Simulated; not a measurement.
# SrLi2MgP2 (built on the sites of a database entry of SrLiP): phonon inputs changed, part 3 of 3

Wanted: the effect of changed and faulty phonon settings on SrLi2MgP2 (built on the sites of a database entry of SrLiP).

DFT PBE, scalar-relativistic, plane waves, norm-conserving pseudopotentials.

So far, lowest optical zone-centre mode (cm⁻¹): step 2 (linear response at the zone centre) 110; step 3 (phonons on a q mesh) 110.

The structure was built from a prototype and need not be the compound's stable phase.

## Step 5: Test: Fermi-Dirac smearing 0.25 eV

The change under test: Fermi-Dirac smearing 0.25 eV. Smearing changes how the states near the Fermi level or the gap screen a displacement. Against the base run the input also has no typed dielectric and Born tensors.

The input, input.yaml:

```yaml
crystal:
  lattice:
    - [4.247696559, 0.0, 0.0]
    - [-2.1238482795, 3.6786131276, 0.0]
    - [0.0, 0.0, 7.1555107032]
  atoms:
    - { symbol: Li, position: [0.3333333333, 0.6666666667, 0.1554506613] }
    - { symbol: Li, position: [0.6666666667, 0.3333333333, 0.8445493387] }
    - { symbol: Mg, position: [0.0, 0.0, 0.0] }
    - { symbol: Sr, position: [0.0, 0.0, 0.5] }
    - { symbol: P, position: [0.3333333333, 0.6666666667, 0.7827004401] }
    - { symbol: P, position: [0.6666666667, 0.3333333333, 0.2172995599] }
kpoints:
  mp_grid: { grid: [6, 6, 4] }
hamiltonian:
  xc: pbe
  pseudopotentials: { kind: nc }
scf:
  occupations: { method: fermi_dirac, width: 0.25 }
output:
  eigenvalues: true
phonons:
  method: dfpt
  qmesh: [2, 2, 1]
  temperatures: { t_max: 1000, t_step: 50 }
  qpath:
    path:
      - [[0.0, 0.0, 0.0], [0.5, 0.0, 0.0], [0.33333333, 0.33333333, 0.0], [0.0, 0.0, 0.0], [0.0, 0.0, 0.5], [0.5, 0.0, 0.5], [0.33333333, 0.33333333, 0.5], [0.0, 0.0, 0.5]]
      - [[0.5, 0.0, 0.5], [0.5, 0.0, 0.0]]
      - [[0.33333333, 0.33333333, 0.5], [0.33333333, 0.33333333, 0.0]]
    npoints: 10
```

The run is started by

```
$ dft run input.yaml --threads 8 --pin off --max-ram 14336MiB --backend cpu --events-out ev --progress --plain --runs-dir out
```

Numbers of over 12 decimals in the logs are rounded to 6 here.

The program printed:

```text
[...]
band count auto-derived: 26 (N_el = 36.0; filled up to band 18; 24 by the electrons, moments and atoms)
[...]
Crystal: 6 atoms, lattice volume = 111.809 Å³
Basis set: ecut = 1142.878222 eV, 9825 PW (Γ), exchange–correlation on 96×96×160 points (8 copies of the dense FFT grid, shifted against one another)
Bands: 26, of which v1, the nominal top of the filled ones, is band 18 counted from 1 (17 counted from 0)
Symmetry: 12 space group operations
k-points: 24 of 144
[...]
SCF iter   1: F=—  HF=-3323.835535 eV  |F-HF|=—  |Δ(HF+E_count)|=         —  Δρ=2.43e-2  dr2=9.19e-1  ethr=3.10e-3  ⟨swp⟩=8.2  Hψ=3665  notcnv=0
[...]
SCF iter  10: F=-3323.626897 eV  HF=-3323.626897 eV  |F-HF|=4.55e-13  |Δ(HF+E_count)|=  2.18e-11  Δρ=5.86e-8  dr2=2.71e-12  ethr=1.00e-12  ⟨swp⟩=9.9  Hψ=3916  notcnv=0
SCF 1 converged in 10 iterations: F = -3323.626897 eV  dr2 = 2.71e-12
[...]
SCF iter   1: F=—  HF=-3323.626803 eV  |F-HF|=—  |Δ(HF+E_count)|=         —  Δρ=2.13e-6  dr2=1.31e-9  ethr=7.33e-7  ⟨swp⟩=4.1  Hψ=5690  notcnv=0
eigensolver tolerance schedule: the retry pair's looser diagonalisation over-reported the residual by 201121.29 of it (diagonalisation noise at an unbounded share of the residual, at the tolerance the schedule requests for it); recorded, not acted on — ethr = c·dr2/N_el stays at c = 1.0e-1
[...]
SCF iter   2: F=—  HF=-3323.626897 eV  |F-HF|=—  |Δ(HF+E_count)|=   9.39e-5  Δρ=1.23e-6  dr2=6.21e-10  ethr=3.65e-12  ⟨swp⟩=5.0  Hψ=2083  notcnv=0
[...]
SCF iter   6: F=-3323.626897 eV  HF=-3323.626897 eV  |F-HF|=1.36e-12  |Δ(HF+E_count)|=  2.27e-12  Δρ=1.15e-7  dr2=3.72e-12  ethr=1.00e-12  ⟨swp⟩=5.1  Hψ=1882  notcnv=0
SCF 2 converged in 6 iterations: F = -3323.626897 eV  dr2 = 3.72e-12
Bands: 24, of which v1, the nominal top of the filled ones, is band 18 counted from 1 (17 counted from 0)
k-points: 47 of 144 (irreducible under 2 space group operations, time reversal used)
[...]
SCF iter   7: F=-3323.609589 eV  HF=-3323.609589 eV  |F-HF|=2.32e-11  |Δ(HF+E_count)|=  1.59e-11  Δρ=1.69e-7  dr2=6.77e-11  ethr=1.00e-12  ⟨swp⟩=14.1  Hψ=7155  notcnv=0
SCF 3 converged in 7 iterations: F = -3323.609589 eV  dr2 = 6.77e-11
[...]
Bands: 19, of which v1, the nominal top of the filled ones, is band 18 counted from 1 (17 counted from 0)
k-points: 165 of 600 (irreducible under 4 space group operations)
[...]
Eigensolver: Dense (165 Hₖ)
SCF iter   1: F=—  HF=-3323.600936 eV  |F-HF|=—  |Δ(HF+E_count)|=         —  Δρ=1.08e-4  dr2=1.61e-5  ethr=1.00e-1
[...]
SCF iter   4: F=-3323.600936 eV  HF=-3323.600936 eV  |F-HF|=2.35e-9  |Δ(HF+E_count)|=   4.14e-8  Δρ=1.74e-6  dr2=2.98e-9  ethr=3.15e-10
SCF 1 converged in 4 iterations: F = -3323.600936 eV  dr2 = 2.98e-9
[...]
SCF converged after 10 iterations
Free energy (F): -3323.626897 eV
[...]
Internal energy: -3323.551700 eV  (E = F + TS)
E sigma→0 (E₀):  -3323.589298 eV
Entropy (-TS):   -0.075197 eV (-12.533 meV/atom)
Fermi energy:    6.945108 eV
[...]
--- Band table (eV; the first three rows and the last of 24) ---
  k-point 0: bands = [... 14 lower, 5.3459, 6.2602, 6.2602, 6.5681, 8.4916, 8.7749, 9.7320, 9.7320, ... 4 higher]
  k-point 1: bands = [... 14 lower, 5.4454, 5.6073, 6.0868, 6.0868, 8.7453, 9.2878, 9.3600, 9.3600, ... 4 higher]
  k-point 2: bands = [... 14 lower, 5.6571, 5.6571, 5.8080, 5.8080, 8.8275, 9.1455, 9.1455, 9.3990, ... 4 higher]
  k-point 23: bands = [... 14 lower, 3.7172, 3.7172, 5.3127, 5.3127, 9.0428, 9.0428, 10.1223, 10.8281, ... 4 higher]
[...]
ASR residual: 2.349e-2 → 0.000e0 eV/Å²; symmetrization residual: 2.633e-6 eV/Å²
  ASR residual per site (eV/Å²): 1.20e-5 1.20e-5 2.35e-2 3.84e-5 1.08e-5 1.08e-5
[...]
Unit cell's response to a homogeneous field: 3 representative field directions (Σ response iterations 9)
  ε∞ (high-frequency dielectric tensor):
        8.855733     0.000000     0.000000
        0.000000     8.855733    -0.000000
        0.000000    -0.000000     9.412540
  ε⁰ (static dielectric tensor): not given — the deck does not say what the cell's rigid motions are, and on a molecule in a box or a wire the rigid rotations would enter the sum over the modes at Γ. For a crystal or a slab, whose only rigid motions are the translations, set phonons.rigid_motions: translations.
  Born effective charges Z* (e; rows j = field, columns β = displacement):
    site 0:
         0.75329    0.00000    0.00000
         0.00000    0.75329    0.00000
         0.00000    0.00000    0.70617
    site 1:
         0.75329    0.00000    0.00000
         0.00000    0.75329    0.00000
         0.00000    0.00000    0.70617
    site 2:
         2.69135    0.00000    0.00000
         0.00000    2.69135    0.00000
         0.00000    0.00000    1.90103
    site 3:
         2.19808   -0.00000    0.00000
        -0.00000    2.19808   -0.00000
         0.00000   -0.00000    3.05466
    site 4:
        -3.19801    0.00000   -0.00000
         0.00000   -3.19801    0.00000
        -0.00000    0.00000   -3.18402
    site 5:
        -3.19801   -0.00000   -0.00000
        -0.00000   -3.19801    0.00000
        -0.00000    0.00000   -3.18402
  Z* charge neutrality: 2.292e-3 e pre-enforcement
  solved inside a basis spanned on the 6×6×4 k-mesh, on 10×10×6 k-points, its susceptibility summed on 14×14×8: ε∞ is read to err by 3.2e-2, Z* by 1.8e-2 e; Z* is corrected for what the basis lacks
  optical modes at Γ without the LO–TO term, one row a degenerate level:
      ω (cm⁻¹)  modes    IR ((D/Å)²/amu)
        111.20      2             0.7269
        152.49      1            15.7828
        169.79      2             0.0000
        199.53      2            45.3645
        241.38      1             0.0000
        243.58      1             0.8358
        280.13      1             0.0000
        308.83      1             7.6867
        434.59      2             0.0000
        452.61      2             8.2207
  optical modes at Γ + LO–TO along q̂ = [1.0000, 0.0000, 0.0000]:
      ω (cm⁻¹)  modes    IR ((D/Å)²/amu)
        111.20      1             0.3635
        112.43      1             0.0446
        152.49      1            15.7828
        169.79      2             0.0000
        199.53      1            22.6823
        241.38      1             0.0000
        243.58      1             0.8358
        280.13      1             0.0000
        292.82      1            19.4034
[...]
optical modes at Γ + LO–TO along q̂ = [0.0000, 1.0000, 0.0000]:
      ω (cm⁻¹)  modes    IR ((D/Å)²/amu)
[...]
452.61      1             4.1104
        465.98      1             7.7081
  optical modes at Γ + LO–TO along q̂ = [0.0000, 0.0000, 1.0000]:
      ω (cm⁻¹)  modes    IR ((D/Å)²/amu)
        111.20      2             0.7269
        169.79      2             0.0000
        199.53      2            45.3645
        213.40      1             6.2003
        241.38      1             0.0000
        248.95      1             1.7787
        280.13      1             0.0000
        345.99      1            16.3263
        434.59      2             0.0000
        452.61      2             8.2207
--- Phonons (arbitrary-q DFPT): 2 irreducible q on the 2×2×1 mesh ---
[...]
interpolated dispersion: 94 rows × 18 modes
[...]
```

Run time: 2.2 min. Hardware: 8 threads of Intel Xeon Platinum 8488C (Sapphire Rapids), shared host; peak memory 2.9 GiB; 17 min of CPU time.

Numbers from this step:

```yaml
gap_on_the_k_mesh: 0.8143 eV
sum_rule_residual_before_enforcement: 0.02349 eV/Å²
highest_optical_mode_at_the_zone_centre_no_lo_to_term: 452.6 cm⁻¹
lowest_optical_zone_centre_mode: 111.2 cm⁻¹
top_of_the_zone_centre_spectrum_with_the_field: 466.0 cm⁻¹
lowest_mode_on_the_q_mesh_acoustic_modes_at_gamma_apart: 93.51 cm⁻¹
highest_frequency_at_a_solved_wavevector_no_lo_to_term_at_gamma: 467.3 cm⁻¹
```

Frequencies (cm⁻¹) solved at each irreducible wavevector; negative means imaginary. Frequencies by wavevector, by row:

| q in reciprocal lattice units | star | mode 1 | mode 2 | mode 3 | mode 4 | mode 16 | mode 17 | mode 18 |
| --- | --- | --- | --- | --- | --- | --- | --- | --- |
| 0 0 0 | 1 | 0 | 0 | 0 | 111.2 | 434.6 | 452.6 | 452.6 |
| 0 -0.5 0 | 3 | 93.5 | 94.4 | 103.5 | 113.6 | 439.5 | 450.6 | 467.3 |

Without the LO-TO term. Patterns of degenerate modes are one choice out of their space. The modes at Γ (shares of kinetic energy by element, %):

| mode | frequency (cm⁻¹) | symmetry | Li % | Mg % | Sr % | P % |
| --- | --- | --- | --- | --- | --- | --- |
| 1 | 0.0 | acoustic | 7 | 13 | 47 | 33 |
| 2 | 0.0 | acoustic | 7 | 13 | 47 | 33 |
| 3 | 0.0 | acoustic | 7 | 13 | 47 | 33 |
| 4 | 111.2 | Eu | 6 | 26 | 51 | 17 |
| 5 | 111.2 | Eu | 6 | 26 | 51 | 17 |
| 6 | 152.5 | A2u | 1 | 1 | 40 | 59 |
| 7 | 169.8 | Eg | 7 | 0 | 0 | 93 |
| 8 | 169.8 | Eg | 7 | 0 | 0 | 93 |
| 9 | 199.5 | Eu | 0 | 54 | 2 | 44 |
| 10 | 199.5 | Eu | 0 | 54 | 2 | 44 |
| 11 | 241.4 | A1g | 3 | 0 | 0 | 97 |
| 12 | 243.6 | A2u | 13 | 80 | 7 | 1 |
| 13 | 280.1 | A1g | 97 | 0 | 0 | 3 |
| 14 | 308.8 | A2u | 79 | 6 | 6 | 8 |
| 15 | 434.6 | Eg | 93 | 0 | 0 | 7 |
| 16 | 434.6 | Eg | 93 | 0 | 0 | 7 |
| 17 | 452.6 | Eu | 86 | 8 | 0 | 6 |
| 18 | 452.6 | Eu | 86 | 8 | 0 | 6 |

With Fermi-Dirac smearing 0.25 eV the modes on the same q mesh, paired by rank, move by up to 3.0 cm⁻¹.

## Step 6: Outcome

| Item | Value |
| --- | --- |
| highest optical mode at the zone centre (no LO-TO term), base | 453 cm⁻¹ |
| lowest optical zone-centre mode, base | 110 cm⁻¹ |
| highest optical mode at the zone centre (no LO-TO term), Fermi-Dirac smearing 0.25 eV | 453 cm⁻¹ |
| lowest optical zone-centre mode, Fermi-Dirac smearing 0.25 eV | 111 cm⁻¹ |

What this shows: With three SCF iterations the run did not converge: too few SCF iterations. With Fermi-Dirac smearing 0.25 eV the modes on the same q mesh, paired by rank, move by up to 3.0 cm⁻¹. With the field response the log warns that the k mesh is coarse for the force constants too, so the frequencies may not be converged. The q mesh is too sparse to interpolate, so only the solved wavevectors are given. The program warns that the interpolation holds no quadrupole term, so branches close to Γ can be off in this crystal. The starting cell was built on a prototype and not taken from a measurement, so the phase need not exist. These are harmonic frequencies at zero temperature: anharmonic shifts, linewidths and thermal expansion are left out.

[Logs are printed without paths, hosts, clocks, repeated set-up lines and the standing remarks that a program may print on its own settings, such as how far it seeks lower states.]

[Hosts, paths, dates, database ids (printed as entryN), source tags and the programs' standing remarks are cut or masked in the printed files.]
